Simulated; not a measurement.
# I(V) of Pd(111) / 4.5 Å / 2 layers Re(0001) / 4.5 Å / Pd(111), part 2 of 2

How does Pd(111) / 4.5 Å / 2 layers Re(0001) / 4.5 Å / Pd(111) conduct as the bias rises, and where does the voltage fall?

unnamed code; plane-wave DFT, PBE, PAW files; density and current solved under bias between two reservoirs (Landauer), atoms on ideal sites; PAW set soft_1.

So far. Step 2 (With a voltage probe of 100 meV): The biased cycles converged, and the potential of a lead differs from one period to the next by at most 26 meV, within some hundredths of an eV as wanted.

### Step 3. Coherent transport alone

The probe is taken away, which leaves coherent transport: elastic scattering and the film's resonances stay, the loss of phase and energy in the film goes, and states bound in the film are filled by rule, by the side they lie on.

File input.yaml:

```yaml
crystal:
  lattice:
    - [2.7505039575, 0.0, 0.0]
    - [-1.3752519787, 2.3820063004, 0.0]
    - [0.0, 0.0, 70.1613612886]
  atoms:
    - { symbol: Pd, position: [0.0, 0.0, 0.099770014] }
    - { symbol: Pd, position: [0.3333333333, 0.6666666667, 0.1317787584] }
    - { symbol: Pd, position: [0.6666666667, 0.3333333333, 0.1637875027] }
    - { symbol: Pd, position: [0.0, 0.0, 0.1957962471] }
    - { symbol: Pd, position: [0.3333333333, 0.6666666667, 0.2278049914] }
    - { symbol: Pd, position: [0.6666666667, 0.3333333333, 0.2598137358] }
    - { symbol: Pd, position: [0.0, 0.0, 0.2918224802] }
    - { symbol: Pd, position: [0.3333333333, 0.6666666667, 0.3238312245] }
    - { symbol: Pd, position: [0.6666666667, 0.3333333333, 0.3558399689] }
    - { symbol: Pd, position: [0.0, 0.0, 0.3878487132] }
    - { symbol: Pd, position: [0.3333333333, 0.6666666667, 0.4198574576] }
    - { symbol: Re, position: [0.6666666667, 0.3333333333, 0.4839953237] }
    - { symbol: Re, position: [0.3333333333, 0.6666666667, 0.5160046763] }
    - { symbol: Pd, position: [0.0, 0.0, 0.5801425424] }
    - { symbol: Pd, position: [0.3333333333, 0.6666666667, 0.6121512868] }
    - { symbol: Pd, position: [0.6666666667, 0.3333333333, 0.6441600311] }
    - { symbol: Pd, position: [0.0, 0.0, 0.6761687755] }
    - { symbol: Pd, position: [0.3333333333, 0.6666666667, 0.7081775198] }
    - { symbol: Pd, position: [0.6666666667, 0.3333333333, 0.7401862642] }
    - { symbol: Pd, position: [0.0, 0.0, 0.7721950086] }
    - { symbol: Pd, position: [0.3333333333, 0.6666666667, 0.8042037529] }
    - { symbol: Pd, position: [0.6666666667, 0.3333333333, 0.8362124973] }
    - { symbol: Pd, position: [0.0, 0.0, 0.8682212416] }
    - { symbol: Pd, position: [0.3333333333, 0.6666666667, 0.900229986] }
kpoints:
  mp_grid: { grid: [8, 8, 1] }
hamiltonian:
  xc: pbe
  pseudopotentials: { kind: paw, paw: { folder: soft_1 } }
scf:
  occupations: { method: fermi_dirac, width: 0.1 }
  max_iter: 80
output:
  current_voltage:
    leads: [[4, 5], [17, 18]]
    bias: [0.5]
    kmesh: [16, 16]
    de: 0.036
    electrode_ends: [10, 13]
  write_potential: true
  write_density: true
  volumetric_format: npy
```

Run with:

```bash
dft run input.yaml --threads 4 --pin off --max-ram 15360MiB --backend cpu --events-out ev --progress --plain --runs-dir out
```

Numbers of over 12 decimals in the logs are rounded to 6 here.

What it wrote:

```text
[...]
Crystal: 24 atoms, lattice volume = 459.677 Å³
Basis set: ecut = 420 eV, 8989 PW (Γ)
Bands: 256, of which v1, the nominal top of the filled ones, is band 213 counted from 1 (212 counted from 0)
Symmetry: 6 space group operations
[...]
k-points: 10 of 64 (time reversal used)
[...]
SCF iter   1: F=—  HF=-175179.087856 eV  |F-HF|=—  |Δ(HF+E_count)|=         —  Δρ=1.91e-1  dr2=6.08e3  ethr=3.10e-3  ⟨swp⟩=6.0  Hψ=9139  notcnv=0  defer=96
[...]
SCF iter  15: F=-175138.472666 eV  HF=-175138.472666 eV  |F-HF|=3.45e-8  |Δ(HF+E_count)|=   1.31e-9  Δρ=1.32e-6  dr2=3.84e-8  ethr=2.35e-11  ⟨swp⟩=12.1  Hψ=8886  notcnv=0
SCF 1 converged in 15 iterations: F = -175138.472666 eV  dr2 = 3.84e-8
[...]
bias +0 V, iteration  1: dr2 2.20e-1 eV, mean Fermi level 14.2693 eV
bias +0 V, iteration  2: dr2 4.90e-3 eV, mean Fermi level 14.2684 eV
bias +0 V, iteration  3: dr2 2.89e-3 eV, mean Fermi level 14.2696 eV
bias +0 V, iteration  4: dr2 2.98e-4 eV, mean Fermi level 14.2694 eV
bias +0 V, iteration  5: dr2 7.19e-5 eV, mean Fermi level 14.2696 eV
bias +0 V, iteration  6: dr2 8.86e-6 eV, mean Fermi level 14.2697 eV
bias +0 V, iteration  7: dr2 1.67e-6 eV, mean Fermi level 14.2697 eV
bias +0 V, iteration  8: dr2 2.93e-7 eV, mean Fermi level 14.2696 eV
bias +0 V, iteration  9: dr2 5.27e-8 eV, mean Fermi level 14.2696 eV
bias +0.5 V, iteration  1: dr2 2.73e3 eV, mean Fermi level 14.3181 eV
bias +0.5 V, iteration  2: dr2 5.44e2 eV, mean Fermi level 14.2663 eV
bias +0.5 V, iteration  3: dr2 1.24e1 eV, mean Fermi level 14.2800 eV
bias +0.5 V, iteration  4: dr2 1.57e0 eV, mean Fermi level 14.2731 eV
bias +0.5 V, iteration  5: dr2 1.21e-2 eV, mean Fermi level 14.2706 eV
bias +0.5 V, iteration  6: dr2 7.68e-3 eV, mean Fermi level 14.2705 eV
bias +0.5 V, iteration  7: dr2 4.86e-3 eV, mean Fermi level 14.2706 eV
bias +0.5 V, iteration  8: dr2 1.54e-3 eV, mean Fermi level 14.2706 eV
bias +0.5 V, iteration  9: dr2 3.03e-4 eV, mean Fermi level 14.2707 eV
bias +0.5 V, iteration 10: dr2 1.11e-5 eV, mean Fermi level 14.2707 eV
bias +0.5 V, iteration 11: dr2 5.39e-7 eV, mean Fermi level 14.2707 eV
bias +0.5 V, iteration 12: dr2 1.67e-7 eV, mean Fermi level 14.2707 eV
bias +0.5 V, iteration 13: dr2 7.00e-8 eV, mean Fermi level 14.2707 eV
transmission: 126 of 1260 steps passed
transmission: 252 of 1260 steps passed
[...]
transmission: 1260 of 1260 steps passed
[...]
SCF converged after 15 iterations
Free energy (F): -175138.472666 eV
[...]
Internal energy: -175137.004803 eV  (E = F + TS)
E sigma→0 (E₀):  -175137.738734 eV
Entropy (-TS):   -1.467863 eV (-61.161 meV/atom)
Fermi energy:    14.266018 eV
[...]
--- Band table (eV; the first three rows and the last of 10) ---
  k-point 0: bands = [... 209 lower, 13.3128, 13.5207, 13.5207, 13.5208, 13.5208, 13.5506, 13.7307, 13.7619, ... 39 higher]
  k-point 1: bands = [... 209 lower, 13.3345, 13.3346, 13.4783, 13.5426, 13.5427, 13.5514, 13.5707, 13.7286, ... 39 higher]
  k-point 2: bands = [... 209 lower, 13.4708, 13.5947, 13.5948, 13.7112, 13.7361, 13.8034, 13.8035, 14.0228, ... 39 higher]
  k-point 9: bands = [... 209 lower, 14.2052, 14.2052, 14.2187, 14.2188, 15.4779, 16.4194, 16.6976, 19.0861, ... 39 higher]
--- Current–voltage curve ---
[...]
electrodes : end at 29.46 and 40.70 Å
  density    : 286 bands, filled at a thermal energy of 1.000e-1 eV; current at 300 K
[...]
At 0 V the conductance is 1.0323e-5 S, 1.5757e14 S/m².
  At 0.5 V, more electrons lie in bound states, which couple to no lead and are filled by their side, than have moved since 0 V: before a thin film that holds them the field can be low. See output.current_voltage.electrode_ends.
```

The job ended after 6.1 min (4 threads of Arm Neoverse V2, shared host; peak memory 3.2 GiB).

Numbers from this step:

```
conductance at 0 V                        : 1.58e14 S/m²
conductance at 0 V per cell               : 0.1332 G₀
current at 0.5 V                          : 5.35e-6 A
voltage drop at 0.5 V                     : 0.4778 V
I/V at the lowest positive bias, per cell : 0.1381 G₀
```

Cell area 6.552 Å². The current through one cell, I by bias:

| bias (V) | current through one cell, I (μA) |
| --- | --- |
| 0.000 | 0 |
| 0.500 | 5.35 |

Curves for up to five of the biases; the window between the two Fermi levels is ±V/2. Table of transmission per spin, zone mean by energy, zero at the mean Fermi level; read off at these points:

| energy (eV) | 0 V | 0.5 V |
| --- | --- | --- |
| -0.540 | - | 0.145 |
| -0.504 | - | 0.158 |
| -0.432 | - | 0.195 |
| -0.396 | - | 0.167 |
| -0.324 | - | 0.218 |
| -0.288 | 0.226 | 0.224 |
| -0.252 | 0.281 | 0.277 |
| -0.216 | 0.208 | 0.180 |
| -0.180 | 0.179 | 0.159 |
| -0.144 | 0.175 | 0.178 |
| -0.072 | 0.156 | 0.122 |
| -0.036 | 0.144 | 0.112 |
| 0.000 | 0.125 | 0.107 |
| 0.036 | 0.113 | 0.115 |
| 0.072 | 0.143 | 0.149 |
| 0.144 | 0.114 | 0.114 |
| 0.180 | 0.102 | 0.100 |
| 0.216 | 0.1000 | 0.105 |
| 0.288 | 0.124 | 0.128 |
| 0.324 | - | 0.148 |
| 0.396 | - | 0.109 |
| 0.432 | - | 0.0923 |
| 0.504 | - | 0.0618 |
| 0.540 | - | 0.0981 |

Table of open channels of the leads at 0 V, zone mean by energy, zero at the Fermi level:

| energy (eV) | channels left | channels right |
| --- | --- | --- |
| -0.288 | 1.95 | 1.95 |
| -0.252 | 1.95 | 1.95 |
| -0.216 | 1.97 | 1.97 |
| -0.180 | 1.92 | 1.92 |
| -0.144 | 1.83 | 1.83 |
| -0.108 | 1.78 | 1.78 |
| -0.072 | 1.59 | 1.59 |
| -0.036 | 1.41 | 1.41 |
| 0.000 | 1.18 | 1.18 |
| 0.036 | 1.11 | 1.11 |
| 0.072 | 0.988 | 0.988 |
| 0.108 | 0.965 | 0.965 |
| 0.144 | 1.01 | 1.01 |
| 0.180 | 0.777 | 0.777 |
| 0.216 | 0.754 | 0.754 |
| 0.252 | 0.648 | 0.648 |
| 0.288 | 0.496 | 0.496 |

Table of Hartree potential energy less that at 0 V, planar mean, 0.5 V by z:

z (Å), Hartree potential energy less that at 0 V, planar mean, 0.5 V (eV) and a bar from the least value:
```
      2.5      0.112 ######################
      5.0      0.224 ############################
      7.5      0.250 ##############################
     10.0      0.250 ##############################
     12.5      0.246 ##############################
     15.0      0.241 #############################
     17.5      0.239 #############################
     20.0      0.240 #############################
     22.5      0.246 ##############################
     25.0      0.248 ##############################
     27.5      0.244 ##############################
     30.0      0.231 #############################
     32.5      0.044 ##################
     35.0     -0.026 #############
     37.5     -0.006 ###############
     40.0     -0.228 #
     42.5     -0.241 
     45.0     -0.244 
     47.5     -0.245 
     50.0     -0.241 
     52.5     -0.240 
     55.0     -0.241 
     57.5     -0.244 
     60.0     -0.247 
     62.5     -0.249 
     65.0     -0.231 #
     67.5     -0.125 #######
     70.0     -0.010 ##############
```

The conductance at 0 V is 1.6e14 S/m², 5.6 % under the 1.7e14 S/m² of the last finished run.

### Step 4. Outcome

```
conductance at 0 V, with the probe       : 1.7e14 S/m²
current density at 0.5 V, with the probe : 8.12e13 A/m²
voltage drop at 0.5 V, with the probe    : 0.479 V
```

What this shows: With the voltage probe the junction passes 8.1e13 A/m² at 0.5 V and has a conductance of 1.7e14 S/m² at 0 V. With 0.14 G0 per surface cell the junction lies between tunnelling and contact. 95.7 % of the bias falls between the cuts in the two leads at 0.5 V, the rest at the reservoirs. On every other k-point the current with the probe differs by up to 3.5 % (at 0.5 V), a sign, though no proof, that the mesh serves. On every other k-point the current without the probe differs by up to 15 % (at 0.5 V), so the mesh isn't converged. With the voltage probe the current at 0.5 V is 0.994 times that of coherent transport alone, a difference no larger than the currents' own change on the half mesh. Spin-orbit coupling is left out, which matters for Re. Re(0001) is compressed by 0.37 % in plane to fit Pd(111), at its own atomic volume.

[Logs are printed without paths, hosts, clocks, repeated set-up lines and the standing remarks that a program may print on its own settings, such as how far it seeks lower states.]

[Hosts, paths, dates, database ids (printed as entryN), source tags and the programs' standing remarks are cut or masked in the printed files.]
